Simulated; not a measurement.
# Simulated STM of Rh(110) with every second atom of each close-packed row removed, part 2 of 2

Aim: Tersoff-Hamann images and vacuum spectra of Rh(110) with every second atom of each close-packed row removed.

Plane-wave DFT, r2SCAN, built-in PAW (the session's first sound run).

So far, work function, upper face (eV): step 2 (relaxation) 4.46.

## Step 3: Images and spectra (continued)

Band density in the cb plane at fractional x = 0.000, with atoms of Rh within 0.2 Å of it.

Ten steps, logarithmic in the rise over the least value, from '0' (0.0 Å⁻³) to '9' (1.6 Å⁻³), each cell a mean:
```
00000000000124788974247886326999742100000000
00000000000023566652136565225788642100000000
00000000000012333321012232102455431000000000
00000000000011222210001221101222211000000000
00000000000012345431024543210011100000000000
00000000000013677752136776310000000000000000
00000000000024689863147886421000000000000000
00000000000024688863147876421000000000000000
00000000000013566642135665310000000000000000
00000000000012233321012332100112110000000000
00000000000012222210011221101334321000000000
00000000000013455531124444114676532000000000
00000000000124677863147776325899742100000000
00000000000124799974236885236899742100000000
```
Columns run along c (16.0 Å, from fractional 0.12 to 0.83 of the cell), rows up along b (5.4 Å). Atoms in or near the plane, at fractional coordinates: Rh at (0.38, 0.00), Rh at (0.38, 0.50), Rh at (0.50, 0.00), Rh at (0.50, 0.50), Rh at (0.61, 0.00).

Band density in the cb plane at fractional x = 0.000, with atoms of Rh within 0.2 Å of it.

Ten steps, logarithmic in the rise over the least value, from '0' (0.0 Å⁻³) to '9' (2.7 Å⁻³), each cell a mean:
```
00000000000124788974247886336899742100000000
00000000000023576753236665225788642000000000
00000000000012444321123332113455421000000000
00000000000012333220012322111232210000000000
00000000000013455542124554211111100000000000
00000000000024687863247776421100000000000000
00000000000024689973257887421100000000000000
00000000000024688973247887421100000000000000
00000000000013576752136665321111000000000000
00000000000012444321013433211222110000000000
00000000000012333220012222112344321000000000
00000000000013455542134553214676531000000000
00000000000124687863247776335899742100000000
00000000000124799974246885336899742100000000
```
Columns run along c (16.0 Å, from fractional 0.12 to 0.83 of the cell), rows up along b (5.4 Å). Atoms in or near the plane, at fractional coordinates: Rh at (0.38, 0.00), Rh at (0.38, 0.50), Rh at (0.50, 0.00), Rh at (0.50, 0.50), Rh at (0.61, 0.00).

By hand: a state at energy E under a flat barrier decays with κ = 0.512 √(barrier in eV) Å⁻¹. For the window at +0.3 V the mean barrier is 4.48 − (+0.15) = 4.33 eV, so κ = 1.07 Å⁻¹ for states at the zone centre; the fit gives 1.24 Å⁻¹. It is larger, as for states with momentum along the surface, which decay faster.

Over the biases and setpoints the corrugation runs from 0.49 to 0.73 Å.

## Step 4: A changed input

A run with a changed input: it repeats the earlier run that gave the images with kpoints.mp_grid.grid from [16, 12, 1] to [4, 3, 1]; its output block differs too.

Input file input.yaml:

```yaml
crystal:
  lattice:
    - [3.8, 0.0, 0.0]
    - [0.0, 5.374011537, 0.0]
    - [0.0, 0.0, 22.374011537]
  atoms:
    - { symbol: Rh, position: [0.0, 0.0, 0.3799050513] }
    - { symbol: Rh, position: [0.0, 0.5, 0.3799050513] }
    - { symbol: Rh, position: [0.5, 0.25, 0.4399525256] }
    - { symbol: Rh, position: [0.5, 0.75, 0.4399525256] }
    - { symbol: Rh, position: [0.0, 0.0, 0.4975499499] }
    - { symbol: Rh, position: [0.0, 0.5, 0.4988169279] }
    - { symbol: Rh, position: [0.5, 0.255948923, 0.5589768144] }
    - { symbol: Rh, position: [0.5, 0.744051077, 0.5589768144] }
    - { symbol: Rh, position: [0.0, 0.0, 0.6105551868] }
kpoints:
  mp_grid: { grid: [4, 3, 1] }
hamiltonian:
  xc: r2scan
scf:
  occupations: { method: fermi_dirac, width: 0.05 }
  convergence: { dr2_threshold: 1.0e-09 }
  n_extra_bands: 20
efield:
  axis: 3
  dipole_correction: true
  ramp_position: 0.97
  ramp_width: 0.06
output:
  band_densities: [{ e_range: [-1.0, 0] }, { e_range: [0, 1.0] }]
  write_potential: true
  write_density: true
  volumetric_format: npy
```

Started as:

```console
dft run input.yaml --threads 4 --pin off --max-ram 6144MiB --backend cpu --events-out ev --progress --plain --runs-dir out
```

Elapsed: 36 s, on 4 threads of Arm Neoverse V1, shared host; peak memory 2 GiB.

| quantity | this run | earlier run | difference |
| --- | --- | --- | --- |
| work function, upper face (eV) | 4.468 | 4.476 | -0.0080 |
| work function, lower face (eV) | 4.535 | 4.530 | 0.0051 |
| dipole along the normal (e·Å) | 0.007633 | 0.006155 | 0.0015 |
| decay constant at -1 V (Å⁻¹) | 1.248 | 1.234 | 0.014 |
| corrugation at -1 V, setpoint from 3.5 Å (Å) | 0.5385 | 0.5267 | 0.012 |
| decay constant at +1 V (Å⁻¹) | 1.055 | 1.038 | 0.017 |
| corrugation at +1 V, setpoint from 3.5 Å (Å) | 0.6937 | 0.7227 | -0.029 |

What moves beyond 0.01 in its unit (for the dipole 0.5 % and 5e-5 e·Å, for corrugations under 0.1 Å a tenth of their size): dipole along the normal (+0.00148 e·Å), corrugation at +1 V, setpoint from 3.5 Å (-0.029 Å), decay constant at +1 V (+0.0174 Å⁻¹), decay constant at -1 V (+0.0137 Å⁻¹) and corrugation at -1 V, setpoint from 3.5 Å (+0.0118 Å).

The change shows in the results, which are not taken further.

## Step 5: A changed input: efield.amplitude = 0.05

Another changed input: it repeats the earlier run that gave the images with efield.amplitude to 0.05; its output block differs too.

Edit input.yaml of step 4 so:

```diff
@@ -16,3 +16,3 @@
 kpoints:
-  mp_grid: { grid: [4, 3, 1] }
+  mp_grid: { grid: [16, 12, 1] }
 hamiltonian:
@@ -28,2 +28,3 @@
   ramp_width: 0.06
+  amplitude: 0.05
 output:
```

Run time: 5.7 min. Hardware: 4 threads; peak memory 4.4 GiB.

This step gave:

- energy at zero smearing: -57729.7620 eV
- dipole along the normal: 0.05114 e·Å
- decay constant at -1 V: 1.254 Å⁻¹
- decay constant at +1 V: 1.061 Å⁻¹

Tip height over the top atom over a1 and a2. Constant current at the density 4.516e-05 e/Å^3, sample bias -1 V.

Values in Å, 12 rows by 16 columns, each cell a mean:
```
3.68 3.68 3.67 3.66 3.64 3.63 3.61 3.61 3.60 3.61 3.62 3.63 3.65 3.66 3.67 3.68
3.63 3.63 3.62 3.61 3.59 3.58 3.57 3.56 3.56 3.56 3.57 3.59 3.60 3.62 3.63 3.63
3.56 3.55 3.54 3.53 3.52 3.50 3.49 3.48 3.48 3.48 3.49 3.51 3.52 3.54 3.55 3.56
3.43 3.43 3.42 3.40 3.39 3.38 3.37 3.36 3.36 3.36 3.37 3.38 3.40 3.41 3.42 3.43
3.30 3.30 3.29 3.28 3.27 3.26 3.25 3.25 3.25 3.25 3.26 3.27 3.28 3.29 3.30 3.30
3.22 3.22 3.21 3.21 3.20 3.19 3.18 3.18 3.18 3.18 3.19 3.19 3.20 3.21 3.22 3.22
3.26 3.26 3.25 3.24 3.23 3.23 3.22 3.21 3.21 3.21 3.22 3.23 3.24 3.25 3.26 3.26
3.38 3.38 3.37 3.36 3.34 3.33 3.32 3.31 3.31 3.32 3.33 3.34 3.35 3.36 3.37 3.38
3.51 3.50 3.49 3.48 3.46 3.45 3.44 3.43 3.43 3.43 3.44 3.46 3.47 3.49 3.50 3.50
3.61 3.61 3.60 3.58 3.57 3.55 3.54 3.53 3.53 3.54 3.55 3.56 3.58 3.59 3.60 3.61
3.67 3.66 3.65 3.64 3.63 3.61 3.60 3.59 3.59 3.59 3.60 3.62 3.63 3.65 3.66 3.67
3.69 3.69 3.68 3.67 3.65 3.64 3.63 3.62 3.62 3.62 3.63 3.65 3.66 3.67 3.68 3.69
```
Columns: a1 from 0 to 0.967; rows upwards: a2 from 0 to 0.95.

Tip height over the top atom over a1 and a2. Constant current at the density 9.001e-05 e/Å^3, sample bias +1 V.

Ten even steps from '0' (3.05 Å) to '9' (3.77 Å):
```
999999998888777777788889999999
999999888877777777777888899999
888888887777666666677778888888
777777776666655555666667777777
666666665555544444555556666666
555555444443333333334444455555
333333333222222222222233333333
222222211111111111111111222222
111111100000000000000000111111
110000000000000000000000000001
111111100000000000000000111111
222222211111111111111111222222
333333333222222222222233333333
555555444443333333334444455555
666666665555544444555556666666
777777776666655555666667777777
888888887777666666677778888888
999999888877777777777888899999
999999998888777777788889999999
999999998888877777888889999999
```
Columns: a1 from 0 to 0.967; rows upwards: a2 from 0 to 0.95.

| quantity | this run | earlier run | difference |
| --- | --- | --- | --- |
| dipole along the normal (e·Å) | 0.05114 | 0.006155 | 0.045 |
| decay constant at -1 V (Å⁻¹) | 1.254 | 1.234 | 0.019 |
| corrugation at -1 V, setpoint from 3.5 Å (Å) | 0.5220 | 0.5267 | -0.0047 |
| decay constant at +1 V (Å⁻¹) | 1.061 | 1.038 | 0.023 |
| corrugation at +1 V, setpoint from 3.5 Å (Å) | 0.7164 | 0.7227 | -0.0063 |

The applied field differs between the two, so the dipoles differ in any case.

Besides the dipole, what moves beyond 0.01 in its unit (for the dipole 0.5 % and 5e-5 e·Å, for corrugations under 0.1 Å a tenth of their size): decay constant at +1 V (+0.0232 Å⁻¹) and decay constant at -1 V (+0.0192 Å⁻¹).

## Step 6: Summary of results

| Quantity | Value |
| --- | --- |
| work function | 4.48 eV |
| filled states, sample bias -0.3 V, setpoint the mean density at 3.5 Å | corrugation 0.66 Å, highest over Rh |
| filled states, sample bias -1 V, setpoint the mean density at 3.5 Å | corrugation 0.53 Å, highest over Rh |
| filled states, sample bias -2 V, setpoint the mean density at 3.5 Å | corrugation 0.49 Å, highest over Rh |
| empty states, sample bias +0.3 V, setpoint the mean density at 3.5 Å | corrugation 0.57 Å, highest 1.5 Å off the nearest upper atom (Rh) |
| empty states, sample bias +1 V, setpoint the mean density at 3.5 Å | corrugation 0.72 Å, highest over Rh |
| empty states, sample bias +2 V, setpoint the mean density at 3.5 Å | corrugation 0.73 Å, highest over Rh |

In words: The bright spots lie over Rh in the filled states and over a site between the upper atoms or, by bias and height, over Rh in the empty states, with corrugations from 0.49 to 0.73 Å. Between 3 and 5 Å the density falls as exp(−2κz) with κ from 1.01 to 1.25 Å⁻¹, so the current drops by a factor of 7.5 to 12 per ångström. The Tersoff-Hamann model takes an s-wave tip and leaves out forces between tip and sample. The in-plane cell was held at the value typed in, not relaxed. Spin-orbit coupling is left out, which matters for the bands of elements this heavy.

[Logs are printed without paths, hosts, clocks, repeated set-up lines and the standing remarks that a program may print on its own settings, such as how far it seeks lower states.]

[Hosts, paths, dates, database ids (printed as entryN), source tags and the programs' standing remarks are cut or masked in the printed files.]
